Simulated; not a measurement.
# 1T-SnSSe bilayer (AA) in a perpendicular field, part 2 of 2

Aim: how the 1T-SnSSe bilayer (AA) screens a field along its normal, and what the field does to its bands. A positive field points along +c.

Plane-wave DFT, PBE-D3(BJ), built-in PAW.

So far. Step 2 (Relaxation): The lattice constant a goes from 3.785 to 3.750 Å.

## Step 3: Atoms held, field 0, start network

A sawtooth potential applies the field, turning back in the middle of the vacuum. With the dipole correction the typed value is the field outside the slab. The induced dipole is small, so the SCF threshold is tight.

The cell differs from the one that the last finished run ended in (c 45.246 → 26.988 Å).

Input file input.yaml:

```yaml
crystal:
  lattice:
    - [3.7496640805, 0.0, 0.0]
    - [-1.8748320402, 3.2473043493, 0.0]
    - [0.0, 0.0, 26.9877031177]
  atoms:
    - { symbol: Se, position: [0.6666666667, 0.3333333333, 0.3334852159] }
    - { symbol: Sn, position: [0.0, 0.0, 0.3934399767] }
    - { symbol: S, position: [0.3333333333, 0.6666666667, 0.4475978935] }
    - { symbol: Se, position: [0.6666666667, 0.3333333333, 0.5524653208] }
    - { symbol: Sn, position: [0.0, 0.0, 0.6123648769] }
    - { symbol: S, position: [0.3333333333, 0.6666666667, 0.6665147841] }
kpoints:
  mp_grid: { grid: [12, 12, 1] }
  band_path:
    path: [[0, 0, 0], [0.5, 0, 0], [0.33333333, 0.33333333, 0], [0, 0, 0]]
    npoints: 16
hamiltonian:
  xc: pbe
  dispersion: d3bj
scf:
  occupations: { method: fermi_dirac, width: 0.02585 }
  convergence: { dr2_threshold: 1.0e-10 }
efield:
  axis: 3
  dipole_correction: true
  ramp_position: 0.97
  ramp_width: 0.06
  amplitude: 0
output:
  dos: { projected: true, e_range: [-6, 5] }
  write_potential: true
  write_density: true
  volumetric_format: npy
  elf: true
```

Started as:

```
$ dft run input.yaml --threads 2 --pin off --max-ram 3072MiB --backend cpu --events-out ev --progress --plain --runs-dir out
```

Numbers of over 12 decimals in the logs are rounded to 6 here.

What it wrote:

```text
[...]
Crystal: 6 atoms, lattice volume = 328.610 Å³
Basis set: ecut = 420 eV, 6427 PW (Γ)
Bands: 44, of which v1, the nominal top of the filled ones, is band 36 counted from 1 (35 counted from 0)
Symmetry: 6 space group operations
[...]
k-points: 19 of 144 (time reversal used)
[...]
SCF iter   1: F=—  HF=-24794.479087 eV  |F-HF|=—  |Δ(HF+E_count)|=         —  Δρ=1.60e-3  dr2=5.79e-2  ethr=1.77e-3  p=-0.050 e·Å  D=-2.76e-2 V/Å  ΔV_dip=0.74 eV  dr2_dipole=1.29e-2  V_vac-E_F(+/−)=5.96/5.22 eV  ⟨swp⟩=10.3  Hψ=3995  notcnv=0  defer=6
efield: sawtooth ramp at fractional position 0.9700 (set: `efield.ramp_position`, or a place that a band, a saddle search or an elastic batch's reference lends), width 0.0600; the density the first Hamiltonian is built on has a dipole p = -0.050 e·Å; the dipole correction subtracts the counter field D = -2.76e-2 V/Å, which shifts the + side's vacuum level by +0.74 eV against the − side's; the planar-averaged density in the ramp window peaks in size at 9.8e-6 e/Å³
[...]
SCF iter   2: F=—  HF=-24794.494013 eV  |F-HF|=—  |Δ(HF+E_count)|=   1.49e-2  Δρ=2.37e-3  dr2=1.69e-1  ethr=8.04e-5  p=0.009 e·Å  D=4.90e-3 V/Å  ΔV_dip=-0.13 eV  dr2_dipole=6.55e-2  V_vac-E_F(+/−)=5.64/5.77 eV  ⟨swp⟩=4.4  Hψ=1636  notcnv=0  defer=59
[...]
SCF iter  11: F=-24794.472681 eV  HF=-24794.472681 eV  |F-HF|=1.16e-10  |Δ(HF+E_count)|=   1.44e-9  Δρ=1.77e-7  dr2=8.84e-11  ethr=1.00e-12  p=-0.035 e·Å  D=-1.94e-2 V/Å  ΔV_dip=0.52 eV  dr2_dipole=4.43e-13  V_vac-E_F(+/−)=5.96/5.43 eV  ⟨swp⟩=10.4  Hψ=3388  notcnv=0
SCF 1 converged in 11 iterations: F = -24794.472681 eV  dr2 = 8.84e-11
[...]
NSCF: frozen V_eff on 49 k-points
efield: sawtooth ramp at fractional position 0.9700 (kept from the solve that this one continues, or follows in the run), width 0.0600; the density the first Hamiltonian is built on has a dipole p = -0.035 e·Å; the dipole correction subtracts the counter field D = -1.94e-2 V/Å, which shifts the + side's vacuum level by +0.52 eV against the − side's; the planar-averaged density in the ramp window peaks in size at 8.7e-6 e/Å³
WARN: The output density's exchange-correlation potential varies sharply where the density is thin. Do not read a vacuum level from v_tot or v_xc, or from such a field of the output density. On a cell that repeats whose density bears no net charge and no dipole along the vacuum's axis use v_es (v_loc + v_h of the components); under efield.dipole_correction with no amplitude use v_es + v_field, which holds any externa [...]
SCF converged after 11 iterations
Free energy (F): -24794.472681 eV
[...]
Internal energy: -24794.472681 eV  (E = F + TS)
E sigma→0 (E₀):  -24794.472681 eV
Entropy (-TS):   -0.000000 eV (-0.000 meV/atom)
Fermi energy:    0.313498 eV
Dipole field:    D = -0.019360 V/Å  (p = -0.035159 e·Å, saw-weighted, corrected)
Work function:   Φ+ = 5.9557 eV   Φ− = 5.4332 eV
Levels:          The Fermi level and band energies are counted from a zero that moves with the ramp; work functions are not
[...]
--- Band table (eV; the first three rows and the last of 19) ---
  k-point 0: bands = [... 32 lower, -0.2620, -0.2620, -0.1019, -0.1019, 1.3230, 2.1130, 3.0443, 3.3046, ... 4 higher]
  k-point 1: bands = [... 32 lower, -0.6798, -0.4401, -0.2836, -0.1057, 1.7442, 2.2499, 3.4714, 3.6980, ... 4 higher]
  k-point 2: bands = [... 32 lower, -1.3090, -0.5507, -0.3700, -0.1527, 2.0096, 2.3189, 3.8014, 4.1685, ... 4 higher]
  k-point 18: bands = [... 32 lower, -1.5740, -1.4108, -0.8496, -0.7233, 1.4694, 2.1344, 4.8715, 4.9760, ... 4 higher]
```

It took 56 s on 2 threads of Intel Xeon at 2.50GHz (Skylake/Cascade Lake), shared host; peak memory 0.83 GiB.

Numbers from this step:

```
dipole along the normal            : -0.03516 e·Å
gap along the path                 : 0.8056 eV
smallest direct gap along the path : 1.181 eV
step between the vacuum levels     : 0.5225 eV
ionisation energy, upper face      : 6.371 eV
electron affinity, upper face      : 5.565 eV
ionisation energy, lower face      : 5.848 eV
gap, the smaller of path and mesh  : 0.8056 eV
```

Running mean over a fixed 2.7 Å (it still follows the layers) of the planar mean; the ramp of the sawtooth is left out. Table of electron's electrostatic potential energy less the Fermi level by z:

```csv
z (Å),electron's electrostatic potential energy less the Fermi level (eV)
4,5.43
5,5.43
6,5.39
7,4.67
8,1.81
9,-1.62
10,-3.25
11,-4.02
12,-2.32
13,0.310
14,0.970
15,-1.71
16,-3.19
17,-3.79
18,-1.82
19,1.91
20,5.39
21,5.93
22,5.95
23,5.96
```

The density of states has structure finer than the step of the table below, so its rows give means over 0.25 eV, whole bins alone (the curve runs from -6 to 2.38 eV). Peaks (eV: height): -2.640: 6.39, -1.640: 15.5, -1.590: 18.2, -1.230: 12.1, -0.980: 17.5, 1.200: 6.65, 1.690: 7.13.

Density of states against energy, zero at the Fermi level of the run, which the smearing sets inside the gap; means over each step:

```csv
energy (eV),density of states (states/eV a cell)
-5.75,0.771
-5.50,0
-5.25,0.365
-5.00,1.60
-4.75,3.45
-4.50,3.20
-4.25,2.35
-4.00,2.75
-3.75,3.21
-3.50,3.75
-3.25,5.15
-3.00,4.95
-2.75,4.72
-2.50,4.11
-2.25,2.83
-2.00,4.02
-1.75,5.21
-1.50,6.67
-1.25,5.94
-1.00,8.79
-0.75,5.57
-0.50,1.63
-0.25,0
0.00,0
0.25,5.0e-4
0.50,0.480
0.75,1.30
1.00,2.03
1.25,3.68
1.50,3.12
1.75,3.81
2.00,1.48
2.25,0
```

Projected DOS per atom over height of the atomic layer and energy from the Fermi level. Layers: Se Sn S Se Sn S from below.

Ten even steps from '0' (0.00 states/eV) to '9' (2.77 states/eV), each cell a mean:
```
000000
111222
121111
111111
000000
000000
000000
100301
503906
504404
705305
303103
102213
213324
324213
213212
112111
111111
112111
111000
000000
000000
```
Columns: height of the atomic layer (Å) from 9 to 18.0 (not evenly spaced); rows upwards: energy from the Fermi level (eV) from -5.96 to 2.32.

Electronic bands along the path, in eV, zero at the Fermi level of the run, which the smearing sets inside the gap:

```csv
point,band 33,band 34,band 35,band 36,band 37,band 38,band 39,band 40
Γ,-0.58,-0.58,-0.42,-0.42,1.01,1.80,2.73,2.99
halfway,-1.69,-0.91,-0.82,-0.57,1.28,1.71,3.66,4.08
M,-1.56,-1.21,-1.10,-0.79,0.39,0.70,3.58,3.87
halfway,-1.72,-1.60,-1.23,-1.01,1.12,1.35,4.46,4.68
K,-1.89,-1.72,-1.16,-1.04,1.16,1.82,4.56,4.66
halfway,-1.66,-1.54,-1.07,-0.71,1.70,1.89,4.33,4.51
Γ,-0.58,-0.58,-0.42,-0.42,1.01,1.80,2.73,2.99
```

Valence density in the ca plane at fractional y = 0.000, with atoms of Sn within 0.2 Å of it. It is the smooth field of the valence electrons, not physical close to the nuclei.

Values in units of 1e0 e/Å³, 6 rows by 16 columns, each cell a mean:
```
0.0 0.0 0.0 0.0 0.0 0.1 0.6 5.9 0.7 0.0 0.0 0.1 0.9 5.8 0.5 0.0
0.0 0.0 0.0 0.0 0.0 0.1 0.3 0.5 0.3 0.1 0.0 0.2 0.3 0.5 0.2 0.1
0.0 0.0 0.0 0.0 0.0 0.3 0.3 0.1 0.3 0.2 0.1 0.3 0.3 0.1 0.3 0.2
0.0 0.0 0.0 0.0 0.0 0.2 0.3 0.2 0.3 0.2 0.1 0.2 0.3 0.2 0.3 0.2
0.0 0.0 0.0 0.0 0.0 0.1 0.3 1.2 0.3 0.1 0.0 0.1 0.4 1.2 0.3 0.1
0.0 0.0 0.0 0.0 0.0 0.0 0.8 8.9 0.9 0.0 0.0 0.1 1.2 8.9 0.6 0.0
```
Columns run along c (16.0 Å, from fractional 0.12 to 0.72 of the cell), rows up along a (3.7 Å). Atoms in or near the plane, at fractional coordinates: Sn at (0.39, 0.00), Sn at (0.61, 0.00).

Electrostatic potential energy in the ca plane at fractional y = 0.000, with atoms of Sn within 0.2 Å of it. With pseudopotentials it is smooth inside the atoms' cores, unlike the true potential.

Ten even steps from '0' (-18 eV) to '9' (6 eV), each cell a mean:
```
99999999999999999998740898137899999985069921
99999999999999999998861121158999999987202104
99999999999999999988875323578899999887642357
99999999999999999987777777777889998777777777
99999999999999999876678888877789998666788887
99999999999999999876678878877789998767788887
99999999999999999988777555678899998877765567
99999999999999999998873100368899999887410026
99999999999999999998850475047899999986137603
99999999999999999998731999227899999985089941
```
Columns run along c (16.0 Å, from fractional 0.07 to 0.66 of the cell; values clipped at the 3rd and 97th percentile), rows up along a (3.7 Å). Atoms in or near the plane, at fractional coordinates: Sn at (0.39, 0.00), Sn at (0.61, 0.00).

ELF in the ca plane at fractional y = 0.000, with atoms of Sn within 0.2 Å of it. It is the smooth field of the valence electrons, not physical close to the nuclei.

Ten even steps from '0' (0.00) to '9' (0.73), each cell a mean:
```
00000000000000000001233000332000000023310023
00000000000000000122443322333210001234332233
00000000000000012466764333466531025676533345
00000000000000135899986323689862037998642358
00000000000000147999986313699972048998731258
00000000000000136899986323689972048998732258
00000000000000024678875333578751026887643347
00000000000000001234553333344320013455433334
00000000000000000001233101332100000123320133
00000000000000000000233000232000000013300023
```
Columns run along c (16.0 Å, from fractional 0.07 to 0.66 of the cell), rows up along a (3.7 Å). Atoms in or near the plane, at fractional coordinates: Sn at (0.39, 0.00), Sn at (0.61, 0.00).

The gap is 0.81 eV, with the valence edge 6.37 eV and the conduction edge 5.57 eV under the upper vacuum level.

## Step 4: Single point, field 0.1 V/Å

Changes to input.yaml since step 3:

```diff
@@ -26,7 +26,6 @@
   dipole_correction: true
-  ramp_position: 0.97
-  ramp_width: 0.06
-  amplitude: 0
+  ramp_position: 0.9537
+  ramp_width: 0.0871
+  amplitude: 0.1
 output:
-  dos: { projected: true, e_range: [-6, 5] }
   write_potential: true
@@ -34,2 +33 @@
   volumetric_format: npy
-  elf: true
```

What it wrote:

```text
[...]
Crystal: 6 atoms, lattice volume = 328.610 Å³
Basis set: ecut = 420 eV, 6427 PW (Γ)
Bands: 44, of which v1, the nominal top of the filled ones, is band 36 counted from 1 (35 counted from 0)
Symmetry: 6 space group operations
[...]
k-points: 19 of 144 (time reversal used)
[...]
k-point 0: bands = [... 32 lower, -0.2983, -0.2983, -0.0758, -0.0758, 1.3114, 2.1279, 3.0099, 3.3357, ... 4 higher]
  k-point 1: bands = [... 32 lower, -0.6947, -0.4222, -0.3180, -0.0796, 1.7282, 2.2688, 3.4373, 3.7292, ... 4 higher]
  k-point 2: bands = [... 32 lower, -1.2769, -0.5429, -0.4002, -0.1279, 1.9867, 2.3443, 3.7728, 4.1944, ... 4 higher]
  k-point 18: bands = [... 32 lower, -1.5819, -1.4240, -0.8310, -0.7181, 1.4582, 2.1468, 4.8539, 4.9729, ... 4 higher]
[key lines of the parts left out:]
SCF converged after 15 iterations
Free energy (F): -24794.472638 eV
Fermi energy:    0.316706 eV
Dipole field:    D = 0.018892 V/Å  (p = 0.034308 e·Å, saw-weighted, corrected)
```

Run time: 62 s. Hardware: 2 threads; peak memory 0.72 GiB.

The dipole is 0.0343 e·Å, 0.0695 e·Å from its value without field, and the gap 0.760 eV.

## Step 5: Atoms held, field -0.1 V/Å

Changes to input.yaml since step 4:

```diff
@@ -28,3 +28,3 @@
   ramp_width: 0.0871
-  amplitude: 0.1
+  amplitude: -0.1
 output:
```

What it wrote:

```text
[...]
Crystal: 6 atoms, lattice volume = 328.610 Å³
Basis set: ecut = 420 eV, 6427 PW (Γ)
Bands: 44, of which v1, the nominal top of the filled ones, is band 36 counted from 1 (35 counted from 0)
Symmetry: 6 space group operations
[...]
k-points: 19 of 144 (time reversal used)
[...]
k-point 0: bands = [... 32 lower, -0.2252, -0.2252, -0.1242, -0.1242, 1.3342, 2.1026, 3.0811, 3.2755, ... 4 higher]
  k-point 1: bands = [... 32 lower, -0.6552, -0.4543, -0.2495, -0.1271, 1.7586, 2.2365, 3.5074, 3.6690, ... 4 higher]
  k-point 2: bands = [... 32 lower, -1.3373, -0.5547, -0.3413, -0.1716, 2.0307, 2.2995, 3.8269, 4.1479, ... 4 higher]
  k-point 18: bands = [... 32 lower, -1.5667, -1.3985, -0.8634, -0.7232, 1.4796, 2.1272, 4.8887, 4.9778, ... 4 higher]
[key lines of the parts left out:]
SCF converged after 16 iterations
Free energy (F): -24794.479668 eV
Fermi energy:    0.312010 eV
Dipole field:    D = -0.057579 V/Å  (p = -0.104564 e·Å, saw-weighted, corrected)
```

Wall time 62 s (2 threads); peak memory 0.73 GiB; 2 min of CPU time.

The dipole is -0.105 e·Å, -0.0694 e·Å from its value without field, and the gap 0.846 eV.

## Step 6: Atoms held, field 0.2 V/Å

Changes to input.yaml since step 5:

```diff
@@ -28,3 +28,3 @@
   ramp_width: 0.0871
-  amplitude: -0.1
+  amplitude: 0.2
 output:
```

What it wrote:

```text
[...]
Crystal: 6 atoms, lattice volume = 328.610 Å³
Basis set: ecut = 420 eV, 6427 PW (Γ)
Bands: 44, of which v1, the nominal top of the filled ones, is band 36 counted from 1 (35 counted from 0)
Symmetry: 6 space group operations
[...]
k-points: 19 of 144 (time reversal used)
[...]
k-point 0: bands = [... 32 lower, -0.3369, -0.3369, -0.0517, -0.0517, 1.2952, 2.1424, 2.9738, 3.3642, ... 4 higher]
  k-point 1: bands = [... 32 lower, -0.7018, -0.4055, -0.3551, -0.0549, 1.7070, 2.2881, 3.4008, 3.7580, ... 4 higher]
  k-point 2: bands = [... 32 lower, -1.2466, -0.5358, -0.4340, -0.1036, 1.9593, 2.3697, 3.7376, 4.2200, ... 4 higher]
  k-point 18: bands = [... 32 lower, -1.5942, -1.4421, -0.8122, -0.7122, 1.4422, 2.1597, 4.8317, 4.9646, ... 4 higher]
[key lines of the parts left out:]
SCF converged after 16 iterations
Free energy (F): -24794.479545 eV
Fermi energy:    0.317029 eV
Dipole field:    D = 0.057195 V/Å  (p = 0.103867 e·Å, saw-weighted, corrected)
```

Run time: 60 s. Hardware: 2 threads; peak memory 0.73 GiB.

The dipole is 0.104 e·Å, 0.139 e·Å from its value without field, and the gap 0.712 eV.

## Step 7: Atoms held, field 0.3 V/Å

Changes to input.yaml since step 6:

```diff
@@ -26,5 +26,5 @@
   dipole_correction: true
-  ramp_position: 0.9537
-  ramp_width: 0.0871
-  amplitude: 0.2
+  ramp_position: 0.951
+  ramp_width: 0.0924
+  amplitude: 0.3
 output:
```

What it wrote:

```text
[...]
Crystal: 6 atoms, lattice volume = 328.610 Å³
Basis set: ecut = 420 eV, 6427 PW (Γ)
Bands: 44, of which v1, the nominal top of the filled ones, is band 36 counted from 1 (35 counted from 0)
Symmetry: 6 space group operations
[...]
k-points: 19 of 144 (time reversal used)
[...]
k-point 0: bands = [... 32 lower, -0.3757, -0.3757, -0.0282, -0.0282, 1.2765, 2.1580, 2.9376, 3.3918, ... 4 higher]
  k-point 1: bands = [... 32 lower, -0.7000, -0.3925, -0.3884, -0.0307, 1.6831, 2.3088, 3.3636, 3.7858, ... 4 higher]
  k-point 2: bands = [... 32 lower, -1.2168, -0.5278, -0.4688, -0.0792, 1.9301, 2.3958, 3.6975, 4.2455, ... 4 higher]
  k-point 18: bands = [... 32 lower, -1.6087, -1.4630, -0.7920, -0.7044, 1.4236, 2.1742, 4.8072, 4.9529, ... 4 higher]
[key lines of the parts left out:]
SCF converged after 14 iterations
Free energy (F): -24794.493415 eV
Fermi energy:    0.316320 eV
Dipole field:    D = 0.095565 V/Å  (p = 0.173547 e·Å, saw-weighted, corrected)
```

The job ended after 59 s (2 threads; peak memory 0.74 GiB).

The dipole is 0.174 e·Å, 0.209 e·Å from its value without field, and the gap 0.663 eV.

## Step 8: Response, atoms held

This step: plane-wave DFT, PBE-D3(BJ), built-in PAW; response to a field along the normal, atoms held.

The dipoles give the slope, and the difference of two potentials shows where the field is screened.

This step gave:

```yaml
equivalent_conductor_thickness_p_eps_0ae: 10.32 Å
distance_between_the_outer_atoms: 8.988 Å
```

Table of dipole of the cell by applied field:

```csv
applied field (V/Å),dipole of the cell (e·Å)
-0.100,-0.105
0.000,-0.0352
0.100,0.0343
0.200,0.104
0.300,0.174
```

Local field over the applied field, running mean. From the potentials at -0.1 and 0.1 V/Å; running mean over 2.8 Å. The local field over applied field by z:

```csv
z (Å),local field over applied field
4.5,0.998
5.0,0.995
5.5,0.985
6.0,0.959
6.5,0.897
7.0,0.784
7.5,0.633
8.0,0.466
8.5,0.302
9.0,0.171
9.5,0.0912
10.0,0.0553
10.5,0.0429
11.0,0.0539
11.5,0.0815
12.0,0.116
12.5,0.150
13.0,0.176
13.5,0.184
14.0,0.168
14.5,0.131
15.0,0.0929
15.5,0.0657
16.0,0.0490
16.5,0.0472
17.0,0.0713
17.5,0.125
18.0,0.219
18.5,0.355
19.0,0.518
19.5,0.680
20.0,0.822
20.5,0.921
21.0,0.970
21.5,0.990
22.0,0.997
22.5,0.999
```

Electrons, planar mean, per unit field. The induced electron density by z:

z (Å), induced electron density (e/Å³ per V/Å) and a bar from the least value:
```
      4.5    0.00000 ###############
      5.0    0.00002 ###############
      5.5    0.00005 ###############
      6.0    0.00016 ###############
      6.5    0.00045 #################
      7.0    0.00114 ####################
      7.5    0.00249 #########################
      8.0    0.00354 ##############################
      8.5    0.00201 #######################
      9.0    0.00095 ###################
      9.5    0.00040 #################
     10.0   -0.00098 ###########
     10.5   -0.00029 ##############
     11.0    0.00066 ##################
     11.5    0.00022 ################
     12.0   -0.00075 ############
     12.5   -0.00109 ##########
     13.0   -0.00122 ##########
     13.5    0.00024 ################
     14.0    0.00138 #####################
     14.5    0.00094 ###################
     15.0    0.00070 ##################
     15.5   -0.00006 ###############
     16.0   -0.00101 ##########
     16.5    0.00003 ###############
     17.0    0.00082 ##################
     17.5   -0.00029 ##############
     18.0   -0.00113 ##########
     18.5   -0.00249 ####
     19.0   -0.00346 
     19.5   -0.00209 ######
     20.0   -0.00088 ###########
     20.5   -0.00032 #############
     21.0   -0.00011 ##############
     21.5   -0.00003 ###############
     22.0   -0.00001 ###############
     22.5    0.00000 ###############
```

The smaller of the gaps on the path and on the k-mesh, counted as 0 under 0.03 eV. Table of gap by applied field:

```csv
applied field (V/Å),gap (eV)
-0.100,0.846
0.000,0.806
0.100,0.760
0.200,0.712
0.300,0.663
```

By hand: between -0.1 and 0.1 V/Å the dipole changes by 0.1389 e·Å, a slope of 0.6944 e·Å²/V. A perfect conductor of thickness t has p = ε₀AEt, so t = 180.95 × 0.6944 / 12.176 = 10.32 Å (e/ε₀ = 180.95 V·Å, A in Å²).

The induced dipole is that of a conductor 10.32 Å thick.

## Step 9: What came out

```yaml
gap_without_field: 0.806 eV
ionisation_energy_upper_face: 6.37 eV
electron_affinity_upper_face: 5.57 eV
step_between_the_vacuum_levels: 0.522 eV
equivalent_conductor_thickness_atoms_held: 10.3 Å
```

The induced dipole equals that of a perfect conductor 10.32 Å thick, while the outer atoms lie 8.99 Å apart; an out-of-plane ε follows only once a thickness t is chosen, by 1 − 1/ε = 10.32 Å / t. The two faces differ: the vacuum level above lies 0.52 eV higher than the one below. The gap goes from 0.81 eV to 0.66 eV at 0.3 V/Å. Semilocal functionals give gaps that are too small, and excitons are not included. Spin-orbit coupling is left out, which matters for the bands of elements this heavy.

[Logs are printed without paths, hosts, clocks, repeated set-up lines and the standing remarks that a program may print on its own settings, such as how far it seeks lower states.]

[Hosts, paths, dates, database ids (printed as entryN), source tags and the programs' standing remarks are cut or masked in the printed files.]

[Maps of the electrostatic potential energy from the program leave out the sawtooth potential of an applied field or a dipole correction, so their vacuum need not be flat; planar profiles and work functions include it.]

[The density of states shown here was stored with 400 of the rows of the run's finer table, so its peaks can read low, often by over a quarter, or be missed, and its means over a window can be off by a tenth or more.]
